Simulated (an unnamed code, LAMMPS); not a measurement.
# A ladder of settings on aqueous K+ and SO4 2-, 3.7 mol of salt per kg of water at 280 K (156 atoms), part 3 of 4

Aim: see how far forces, energy, pressure and gap of aqueous K+ and SO4 2-, 3.7 mol of salt per kg of water at 280 K (156 atoms) move when the settings change, and what each change costs. A setting counts as converged where the r.m.s. difference of forces stays under 1 % of the r.m.s. force.

unnamed code; Kohn-Sham DFT, PBE+D3(BJ), PAW (set soft_2), plane waves.

The cell: 57 O, 3 S, 90 H and 6 K. The network of contacts between molecules at the start is that of the classical potential that made the cell. The concentration wasn't checked against solubility and may exceed it. The density was typed from a rule of thumb and may lie off the real one at this temperature. Only the Γ point is sampled in the main run, in a cell whose shortest periodic width is 12 Å.

So far. Step 6 (Charge -1 (smearing 0.025 eV, spin polarised)): Forces differ from the reference by 43 meV/Å r.m.s., 5.7 % of their size. It took 1.4 times the reference's time (shared host, so rough). The charged cell sits on a uniform background, and 2 levels, counted over both spins, are partly filled, with a moment of 0.00 μB; smearing, self-interaction or a start without moments can each leave the charge so.

## (8) Support functions medium

With localised support functions most steps grow linearly with size, though the diagonalisation grows faster unless the density matrix is cut; this run measures error and cost at this size. Besides, the program derives a nominal cutoff of 464 eV for this run, against the reference's 420.

This step: Kohn-Sham DFT, PBE+D3(BJ), PAW (set soft_2), localised support functions (medium) (unnamed code).

Input file input.yaml:

```yaml
crystal:
  lattice:
    - [11.51024, 0.0, 0.0]
    - [0.0, 11.51024, 0.0]
    - [0.0, 0.0, 11.51024]
  atoms:
    [... the 156 atom lines of step 3 ...]
kpoints:
  mp_grid: { grid: [1, 1, 1] }
hamiltonian:
  xc: pbe
  dispersion: d3bj
scf:
  occupations: { method: fixed }
  eigensolver: { kind: { support_functions: { accuracy: medium } } }
  max_iter: 150
output:
  forces: true
  stress: true
  populations: true
  dos:
    method: { smearing: { sigma: 0.1 } }
    de: 0.1
    projected: { site_lists: { H: [H], K: [K], O: [O], S: [S] } }
  eigenvalues: true
```

Started as:

```sh
$ dft run input.yaml --threads 8 --pin off --max-ram 15872MiB --backend cpu --events-out ev --progress --plain --runs-dir out
```

Numbers of over 12 decimals in the logs are rounded to 6 here.

Log:

```text
Warning: scf.eigensolver.kind.support_functions: disabling space-group detection — the functions' gradient is summed over unrotated k-points, so no spatial operation reduces the k-mesh or symmetrises the density; time reversal is kept, so that k and −k are solved as one point where they differ and the mesh holds both, and exact exchange and, on two spinor components, a DFT+U term hold to it where the run has them: [...]
Warning: basis.ecutwfc = 464 eV, auto-derived: no grid that the accuracy of the support functions lays serves the files at the lower one that their records recommend; a deck with other species or settings can derive another value
settings of this run that can trade accuracy for cost: scf.eigensolver.kind.support_functions [...]
[...]
Crystal: 156 atoms, lattice volume = 1524.941 Å³
Basis set: ecut = 464 eV, 34505 PW (Γ), exchange–correlation on 180×180×180 points (8 copies of the dense FFT grid, shifted against one another)
Bands: 303, of which v1, the nominal top of the filled ones, is band 252 counted from 1 (251 counted from 0)
Symmetry: 1 space group operations
k-points: 1
[...]
SCF iter   1: F=—  HF=-45734.002381 eV  |F-HF|=—  |Δ(HF+E_count)|=         —  Δρ=1.02e-1  dr2=1.53e2  ethr=1.00e-1
[...]
SCF iter  12: F=—  HF=-45737.291189 eV  |F-HF|=—  |Δ(HF+E_count)|=   3.30e-3  Δρ=1.84e-5  dr2=8.38e-6  ethr=5.95e-9  κ⁻¹=2.0e-5(r=7)
SCF iter  13: F=-45737.293804 eV  HF=-45737.293805 eV  |F-HF|=5.49e-7  |Δ(HF+E_count)|=   2.62e-3  Δρ=1.08e-5  dr2=2.54e-6  ethr=1.66e-9
SCF 1 converged in 13 iterations: F = -45737.327028 eV  dr2 = 2.54e-6
[...]
output.dos: on the support functions the solved levels are converged up to 8.199 eV from the Fermi level, so that the curves end at 7.583 eV, below the run's highest bands: a larger scf.n_extra_bands or scf.max_iter (beside forces or a stress its default or more) can extend them
SCF converged after 13 iterations
Stability not checked: this state was not tested for a lower state beside it, because the mixer in use, unlike msr1, does not test its closes by its own steps (another_mixer; see scf.mixing.algorithm and scf.lower_state_search)
Free energy (F): -45737.327028 eV
[...]
Internal energy: -45737.327028 eV  (E = F + TS)
E sigma→0 (E₀):  -45737.327028 eV
Fermi energy:    -0.450727 eV
[...]
Σ components = -45737.327028   (vs F -45737.327028, Δ=0.00e0)
--- Forces (eV/Å), atoms counted from 1 ---
  atom   1  O      0.47879580     0.43463782    -1.27812239
  atom   2  S      0.32513042     1.41336622    -1.49831732
  atom   3  O     -2.88468022     0.78500431     1.21774471
  atom   4  O      0.33811273    -2.80983707     0.69092345
[...]
atom 156  K      0.34712561    -0.17189320    -0.90473109
  max |Σ_I F_I| component: 7.86e-3 eV/Å
--- Stress (GPa, compression-positive) ---
        1.076324      -0.066280      -0.069145
       -0.066280       1.330830      -0.301258
       -0.069148      -0.301258       1.663865
  P = ⅓ Tr σ = 1.3570 GPa (13.570 kbar)
--- Band table (eV) ---
[...]
--- Löwdin populations: 156 sites ---
  site symbol       q [e]
     0      O      6.7921
     1      S      3.4388
     2      O      6.8127
[...]
155      K      8.1491
  spilling = 0.011579 (of n_electrons = 504.000000)
[...]
```

It took 91 s on 8 threads of Arm Neoverse V1, shared host; peak memory 3.6 GiB; 12 min of CPU time.

The program notes that the band table was not solved further than the SCF left it and it switched symmetry off.

Keys that differ from the reference: support_functions.accuracy = "medium" and scf.max_iter = 150.

Forces differ from the reference by 12 meV/Å r.m.s., 1.6 % of their size, over a tolerance of 1 %; the energy by -6.0 meV/atom and the pressure by -0.069 GPa. It took 91 s and 13 cycles; the reference's time can't be set against it, since the two runs asked for unlike analyses.

## (9) Cutoff 600 eV

A higher cutoff tests whether the basis of the reference is converged. It goes from 420 to 600 eV.

This step: Kohn-Sham DFT, PBE+D3(BJ), PAW (set soft_2), plane waves (unnamed code).

input.yaml, the sections that differ from step 8:

```yaml
scf:
  occupations: { method: fixed }
output:
  forces: true
  stress: true
  populations: true
  dos:
    method: { smearing: { sigma: 0.15 } }
    de: 0.1
    projected: { site_lists: { H: [H], K: [K], O: [O], S: [S] } }
  eigenvalues: true
basis:
  ecutwfc: "600 eV"
# crystal, kpoints, hamiltonian: as in step 8
```

Log:

```text
[...]
Crystal: 156 atoms, lattice volume = 1524.941 Å³
Basis set: ecut = 600 eV, 50733 PW (Γ), exchange–correlation on 192×192×192 points (8 copies of the dense FFT grid, shifted against one another)
Bands: 408, of which v1, the nominal top of the filled ones, is band 252 counted from 1 (251 counted from 0)
Symmetry: 1 space group operations
[...]
k-points: 1
[...]
SCF iter   1: F=—  HF=-45737.237382 eV  |F-HF|=—  |Δ(HF+E_count)|=         —  Δρ=3.15e-3  dr2=1.26e-1  ethr=1.77e-3  ⟨swp⟩=4.0  Hψ=1577  notcnv=0  defer=154
[...]
SCF iter   8: F=—  HF=-45737.134393 eV  |F-HF|=—  |Δ(HF+E_count)|=   1.06e-6  Δρ=4.58e-6  dr2=2.74e-7  ethr=2.76e-10  ⟨swp⟩=2.0  Hψ=505  notcnv=0  defer=149
SCF iter   9: F=-45737.134393 eV  HF=-45737.134393 eV  |F-HF|=1.51e-8  |Δ(HF+E_count)|=   1.95e-8  Δρ=1.27e-6  dr2=2.12e-8  ethr=1.98e-11  ⟨swp⟩=18.0  Hψ=2895  notcnv=0
SCF 1 converged in 9 iterations: F = -45737.134393 eV  dr2 = 2.12e-8
[...]
SCF converged after 9 iterations
Free energy (F): -45737.134393 eV
[...]
Internal energy: -45737.134393 eV  (E = F + TS)
E sigma→0 (E₀):  -45737.134393 eV
Fermi energy:    -0.451218 eV
[...]
Σ components = -45737.134393   (vs F -45737.134393, Δ=0.00e0)
--- Forces (eV/Å), atoms counted from 1 ---
  atom   1  O      0.47843564     0.43518084    -1.27843507
  atom   2  S      0.32460799     1.41429647    -1.49801222
  atom   3  O     -2.88593214     0.78465383     1.21759942
  atom   4  O      0.33815250    -2.80908114     0.69106168
[...]
atom 156  K      0.34835432    -0.17096151    -0.90672468
  max |Σ_I F_I| component: 5.08e-5 eV/Å
--- Stress (GPa, compression-positive) ---
        1.099995      -0.063220      -0.067490
       -0.063220       1.349614      -0.300595
       -0.067490      -0.300595       1.684584
  P = ⅓ Tr σ = 1.3781 GPa (13.781 kbar)
--- Band table (eV) ---
[...]
--- Löwdin populations: 156 sites ---
  site symbol       q [e]
     0      O      6.7920
     1      S      3.4389
     2      O      6.8126
[...]
155      K      8.1492
  spilling = 0.011586 (of n_electrons = 504.000000)
```

Wall time 21 s (8 threads); peak memory 3.2 GiB.

Forces differ from the reference by 8.1 meV/Å r.m.s., 1.1 % of their size, over a tolerance of 1 %; the energy by -4.7 meV/atom and the pressure by -0.048 GPa. It took 21 s and 9 cycles; the reference's time can't be set against it, since the two runs asked for unlike analyses. This is the tighter run, so the reference isn't converged in this setting (nor is this run shown to be).

## (10) Dispersion D4

One dispersion term is swapped for another; the reference holds D3(BJ). Such a term doesn't depend on the density, so the levels stay.

This step: Kohn-Sham DFT, PBE+D4, PAW (set soft_2), plane waves (unnamed code).

input.yaml, the sections that differ from step 9:

```yaml
hamiltonian:
  xc: pbe
  dispersion: d4
output:
  forces: true
  stress: true
  populations: true
  dos:
    method: { smearing: { sigma: 0.1 } }
    de: 0.1
    projected: { site_lists: { H: [H], K: [K], O: [O], S: [S] } }
  eigenvalues: true
# crystal, kpoints, scf: as in step 9
# basis: removed
```

Log:

```text
[...]
Crystal: 156 atoms, lattice volume = 1524.941 Å³
Basis set: ecut = 420 eV, 29711 PW (Γ), exchange–correlation on 160×160×160 points (8 copies of the dense FFT grid, shifted against one another)
Bands: 408, of which v1, the nominal top of the filled ones, is band 252 counted from 1 (251 counted from 0)
Symmetry: 1 space group operations
[...]
k-points: 1
[...]
SCF iter   1: F=—  HF=-45735.128149 eV  |F-HF|=—  |Δ(HF+E_count)|=         —  Δρ=2.97e-3  dr2=1.23e-1  ethr=1.77e-3  ⟨swp⟩=4.0  Hψ=1577  notcnv=0  defer=154
[...]
SCF iter   8: F=—  HF=-45735.021857 eV  |F-HF|=—  |Δ(HF+E_count)|=   1.09e-6  Δρ=4.21e-6  dr2=2.27e-7  ethr=2.71e-10  ⟨swp⟩=2.0  Hψ=503  notcnv=0  defer=149
SCF iter   9: F=-45735.021857 eV  HF=-45735.021857 eV  |F-HF|=6.05e-9  |Δ(HF+E_count)|=   2.87e-8  Δρ=1.44e-6  dr2=2.54e-8  ethr=1.98e-11  ⟨swp⟩=18.0  Hψ=2862  notcnv=0
WARN: dispersion: an atom stands within reach of a switch of its C6 between two reference coordination numbers of its element: through that C6 alone, e_disp changes by 0.025 eV or more while the distances to its neighbours run over a stretch of 0.05 Å that contains this geometry (sites counted from 0 in the run's list of atoms or, [...]
SCF 1 converged in 9 iterations: F = -45735.021857 eV  dr2 = 2.54e-8
[...]
SCF converged after 9 iterations
Free energy (F): -45735.021857 eV
[...]
Internal energy: -45735.021857 eV  (E = F + TS)
E sigma→0 (E₀):  -45735.021857 eV
Fermi energy:    -0.450506 eV
[...]
Σ components = -45735.021857   (vs F -45735.021857, Δ=0.00e0)
--- Forces (eV/Å), atoms counted from 1 ---
  atom   1  O      0.50029099     0.41078629    -1.28050079
  atom   2  S      0.34409346     1.39812940    -1.49442766
  atom   3  O     -2.88032298     0.77403066     1.21915787
  atom   4  O      0.34527289    -2.80649168     0.68793939
[...]
atom 156  K      0.34962400    -0.17326001    -0.89536285
  max |Σ_I F_I| component: 6.72e-5 eV/Å
--- Stress (GPa, compression-positive) ---
        1.332701      -0.071628      -0.060909
       -0.071627       1.558920      -0.296406
       -0.060909      -0.296406       1.915158
  P = ⅓ Tr σ = 1.6023 GPa (16.023 kbar)
--- Band table (eV) ---
[...]
--- Löwdin populations: 156 sites ---
  site symbol       q [e]
     0      O      6.7927
     1      S      3.4382
     2      O      6.8132
[...]
155      K      8.1492
  spilling = 0.011553 (of n_electrons = 504.000000)
```

Elapsed: 15 s, on 8 threads; peak memory 2 GiB; 1.9 min of CPU time.

The program notes that the dispersion model switches parameters near this geometry.

Forces differ from the reference by 8.9 meV/Å r.m.s., 1.2 % of their size; the pressure by +0.18 GPa. The program warns that the dispersion model switches parameters near this geometry, so part of the change in forces and pressure may be an artefact.

## (11) Norm-conserving potentials (1240 eV)

The potentials are swapped, which tests an error that a higher cutoff doesn't remove. Both sets freeze the same number of core electrons. Besides, the cutoff goes from 420 to 1240 eV.

This step: Kohn-Sham DFT, PBE+D3(BJ), norm-conserving pseudopotentials, plane waves (unnamed code).

input.yaml, as its differences from that of step 10:

```diff
@@ -11,3 +11,4 @@
   xc: pbe
-  dispersion: d4
+  dispersion: d3bj
+  pseudopotentials: { kind: nc }
 scf:
@@ -19,3 +20,3 @@
   dos:
-    method: { smearing: { sigma: 0.1 } }
+    method: { smearing: { sigma: 0.08 } }
     de: 0.1
```

Log:

```text
[...]
Crystal: 156 atoms, lattice volume = 1524.941 Å³
Basis set: ecut = 1240 eV, 151203 PW (Γ), exchange–correlation on 270×270×270 points (8 copies of the dense FFT grid, shifted against one another)
Bands: 408, of which v1, the nominal top of the filled ones, is band 252 counted from 1 (251 counted from 0)
Symmetry: 1 space group operations
[...]
k-points: 1
[...]
SCF iter   1: F=—  HF=-33493.117013 eV  |F-HF|=—  |Δ(HF+E_count)|=         —  Δρ=1.12e-1  dr2=1.78e2  ethr=3.10e-3  ⟨swp⟩=8.0  Hψ=1747  notcnv=0  defer=154
[...]
SCF iter  11: F=—  HF=-33433.075865 eV  |F-HF|=—  |Δ(HF+E_count)|=   5.33e-7  Δρ=4.47e-6  dr2=2.28e-7  ethr=2.79e-10  ⟨swp⟩=2.0  Hψ=505  notcnv=0  defer=154
SCF iter  12: F=-33433.075865 eV  HF=-33433.075865 eV  |F-HF|=1.37e-8  |Δ(HF+E_count)|=   6.82e-8  Δρ=9.64e-7  dr2=1.28e-8  ethr=1.98e-11  ⟨swp⟩=21.0  Hψ=4129  notcnv=0
SCF 1 converged in 12 iterations: F = -33433.075865 eV  dr2 = 1.28e-8
SCF converged after 12 iterations
Free energy (F): -33433.075865 eV
[...]
Internal energy: -33433.075865 eV  (E = F + TS)
E sigma→0 (E₀):  -33433.075865 eV
Fermi energy:    -0.434697 eV
[...]
Σ components = -33433.075865   (vs F -33433.075865, Δ=0.00e0)
--- Forces (eV/Å), atoms counted from 1 ---
  atom   1  O      0.48756877     0.43504510    -1.30221268
  atom   2  S      0.31610661     1.43543351    -1.48973556
  atom   3  O     -2.89290746     0.78653725     1.22226160
  atom   4  O      0.34840008    -2.83743227     0.68651744
[...]
atom 156  K      0.34973802    -0.17164322    -0.90412542
  max |Σ_I F_I| component: 5.66e-5 eV/Å
--- Stress (GPa, compression-positive) ---
        0.978198      -0.078945      -0.066819
       -0.078945       1.241414      -0.305678
       -0.066819      -0.305678       1.572192
  P = ⅓ Tr σ = 1.2639 GPa (12.639 kbar)
--- Band table (eV) ---
[...]
--- Löwdin populations: 156 sites ---
  site symbol       q [e]
     0      O      6.7951
     1      S      3.4267
     2      O      6.8156
[...]
155      K      8.1517
  spilling = 0.011868 (of n_electrons = 504.000000)
```

Run time: 69 s. Hardware: 8 threads; peak memory 7.5 GiB; 8.8 min of CPU time.

Forces differ from the reference by 22 meV/Å r.m.s., 2.9 % of their size; the pressure by -0.16 GPa and the gap by -0.013 eV. It took 69 s and 12 cycles; the reference's time can't be set against it, since the two runs asked for unlike analyses.

## (12) Other settings

PBEsol restores the gradient expansion of exchange for slowly varying densities and usually gives shorter bonds in solids than PBE. Changed here: hamiltonian.xc = "pbesol", magnetization.spin_polarized = true, scf.mixing.algorithm = "msr1", scf.mixing.beta = 0.5, scf.mixing.ndim = 2 and starting moments = "other".

This step: Kohn-Sham DFT, PBEsol+D3(BJ), PAW (set soft_2), plane waves (unnamed code).

Input file input.yaml:

```yaml
crystal:
  lattice:
    - [11.51024, 0.0, 0.0]
    - [0.0, 11.51024, 0.0]
    - [0.0, 0.0, 11.51024]
  atoms:
    - { symbol: O, position: [0.90198, 0.82594, 0.06988], spin: 0.2 }
    - { symbol: S, position: [0.88998, 0.78069, 0.18718], spin: 0.2 }
    - { symbol: O, position: [0.77253, 0.7964, 0.2241], spin: 0.2 }
    - { symbol: O, position: [0.91959, 0.65898, 0.18551], spin: 0.2 }
    - { symbol: O, position: [0.97436, 0.84079, 0.25787], spin: 0.2 }
    - { symbol: O, position: [0.02815, 0.34562, 0.73956], spin: 0.2 }
    - { symbol: S, position: [0.94568, 0.38595, 0.8248], spin: 0.2 }
    - { symbol: O, position: [0.88104, 0.47628, 0.77104], spin: 0.2 }
    - { symbol: O, position: [0.8703, 0.29493, 0.86649], spin: 0.2 }
    - { symbol: O, position: [0.01014, 0.43276, 0.92361], spin: 0.2 }
    - { symbol: O, position: [0.51547, 0.47731, 0.84773], spin: 0.2 }
    - { symbol: S, position: [0.46813, 0.45198, 0.9601], spin: 0.2 }
    - { symbol: O, position: [0.35204, 0.42093, 0.93805], spin: 0.2 }
    - { symbol: O, position: [0.52536, 0.35743, 0.01609], spin: 0.2 }
    - { symbol: O, position: [0.47606, 0.55648, 0.03045], spin: 0.2 }
    - { symbol: O, position: [0.84697, 0.45763, 0.23635], spin: 0.2 }
    - { symbol: H, position: [0.81126, 0.42146, 0.16589], spin: 0.2 }
    - { symbol: H, position: [0.88296, 0.53371, 0.21476], spin: 0.2 }
    - { symbol: O, position: [0.29235, 0.38685, 0.16517], spin: 0.2 }
    - { symbol: H, position: [0.31916, 0.38397, 0.08259], spin: 0.2 }
    - { symbol: H, position: [0.21889, 0.34119, 0.17338], spin: 0.2 }
    - { symbol: O, position: [0.68735, 0.20006, 0.76059], spin: 0.2 }
    - { symbol: H, position: [0.63176, 0.18418, 0.82544], spin: 0.2 }
    - { symbol: H, position: [0.76214, 0.22991, 0.7932], spin: 0.2 }
    - { symbol: O, position: [0.06068, 0.31031, 0.11611], spin: 0.2 }
    - { symbol: H, position: [0.00046, 0.32191, 0.17764], spin: 0.2 }
    - { symbol: H, position: [0.03256, 0.34435, 0.04129], spin: 0.2 }
    - { symbol: O, position: [0.17352, 0.87994, 0.55543], spin: 0.2 }
    - { symbol: H, position: [0.10561, 0.90924, 0.60102], spin: 0.2 }
    - { symbol: H, position: [0.24704, 0.89853, 0.59782], spin: 0.2 }
    - { symbol: O, position: [0.98043, 0.9545, 0.67386], spin: 0.2 }
    - { symbol: H, position: [0.98714, 0.93156, 0.75738], spin: 0.2 }
    [... 118 atom lines left out ...]
    - { symbol: K, position: [0.18337, 0.51075, 0.807], spin: 0.2 }
    - { symbol: K, position: [0.06708, 0.05071, 0.15127], spin: 0.2 }
    - { symbol: K, position: [0.68017, 0.97331, 0.08357], spin: 0.2 }
    - { symbol: K, position: [0.65956, 0.61137, 0.1496], spin: 0.2 }
    - { symbol: K, position: [0.89673, 0.80538, 0.46275], spin: 0.2 }
    - { symbol: K, position: [0.26107, 0.60101, 0.35514], spin: 0.2 }
kpoints:
  mp_grid: { grid: [1, 1, 1] }
hamiltonian:
  xc: pbesol
  dispersion: d3bj
scf:
  occupations: { method: fixed }
  mixing: { algorithm: msr1, beta: 0.5, ndim: 2 }
output:
  forces: true
  stress: true
  populations: true
  dos:
    method: { smearing: { sigma: 0.1 } }
    de: 0.1
    projected: { site_lists: { H: [H], K: [K], O: [O], S: [S] } }
  eigenvalues: true
magnetization:
  spin_polarized: true
```

Log:

```text
Error: inconsistent input (scf.occupations.method, magnetization): a σ = 0 step fill (method: fixed, or a smearing width below the step floor) with no hard lock on the total moment puts the same N_el/2 bands in each spin channel, which gives a total moment of zero, but the starting moments sum to +31.2000 μB; [...]
```

The job ended after 0.1 s (8 threads; peak memory 0.083 GiB).

The run ended with an error.

The program's message: “Error: inconsistent input (scf.occupations.method, magnetization): a σ = 0 step fill (method: fixed, or a smearing width below the step floor) with no hard lock on the total moment puts the same N_el/ …”

Runs without a result: hamiltonian.xc = "pbesol", magnetization.spin_polarized = true, scf.mixing.algorithm = "msr1", scf.mixing.beta = 0.5, scf.mixing.ndim = 2 and starting moments = "other" (refused).

## (13) All settings compared

Differences are against the plane-wave reference (Kohn-Sham DFT, PBE+D3(BJ), PAW (set soft_2), plane waves), whose r.m.s. force component is 0.757 eV/Å. Energies are set beside the reference only for runs with its functional, potentials and electron count. The program adds a Pulay correction for the finite basis to its stress, so pressure follows the cutoff otherwise than in a code without one. Times are for 8 threads of Arm Neoverse V1, shared host. The reference's time includes grids, which some other runs skip.

| run | Δ force, r.m.s. (meV/Å) | share of r.m.s. force (%) | Δ energy (meV/atom) | Δ pressure (GPa) | Δ gap (eV) | cycles | time | host memory (GiB) |
| --- | --- | --- | --- | --- | --- | --- | --- | --- |
| reference | - | - | - | - | - | 9 | 14 s | 2.0 |
| k-mesh 2×2×2 | 0.771 | 0.102 | -0.264 | 0.0024 | -2.0e-4 | 9 | 2.2 min | 12 |
| functional r2SCAN+D3(BJ) (500 eV) | 272 | 36.0 | - | -2.37 | 0.603 | 9 | 35 s | 4.5 |
| charge -1 (smearing 0.025 eV, spin polarised) | 43.1 | 5.69 | - | - | - | 14 | 21 s | 3.2 |
| functional PBEsol+D3(BJ) | 111 | 14.7 | - | -0.861 | -0.0566 | 9 | 14 s | 2.1 |
| support functions medium | 11.8 | 1.57 | -5.95 | -0.0687 | 0 | 13 | 91 s | 3.6 |
| cutoff 600 eV | 8.09 | 1.07 | -4.72 | -0.0476 | 9.0e-4 | 9 | 21 s | 3.2 |
| dispersion D4 ‡ | 8.87 | 1.17 | - | 0.177 | 0 | 9 | 15 s | 2.0 |
| norm-conserving potentials (1240 eV) | 22.3 | 2.95 | - | -0.162 | -0.013 | 12 | 69 s | 7.5 |

‡ The program warns that the dispersion model switches parameters near this geometry, so part of these differences may be an artefact.

(Continued in part 4 of 4.)

[Logs are printed without paths, hosts, clocks, repeated set-up lines and the standing remarks that a program may print on its own settings, such as how far it seeks lower states.]

[Hosts, paths, dates, database ids (printed as entryN), source tags and the programs' standing remarks are cut or masked in the printed files.]
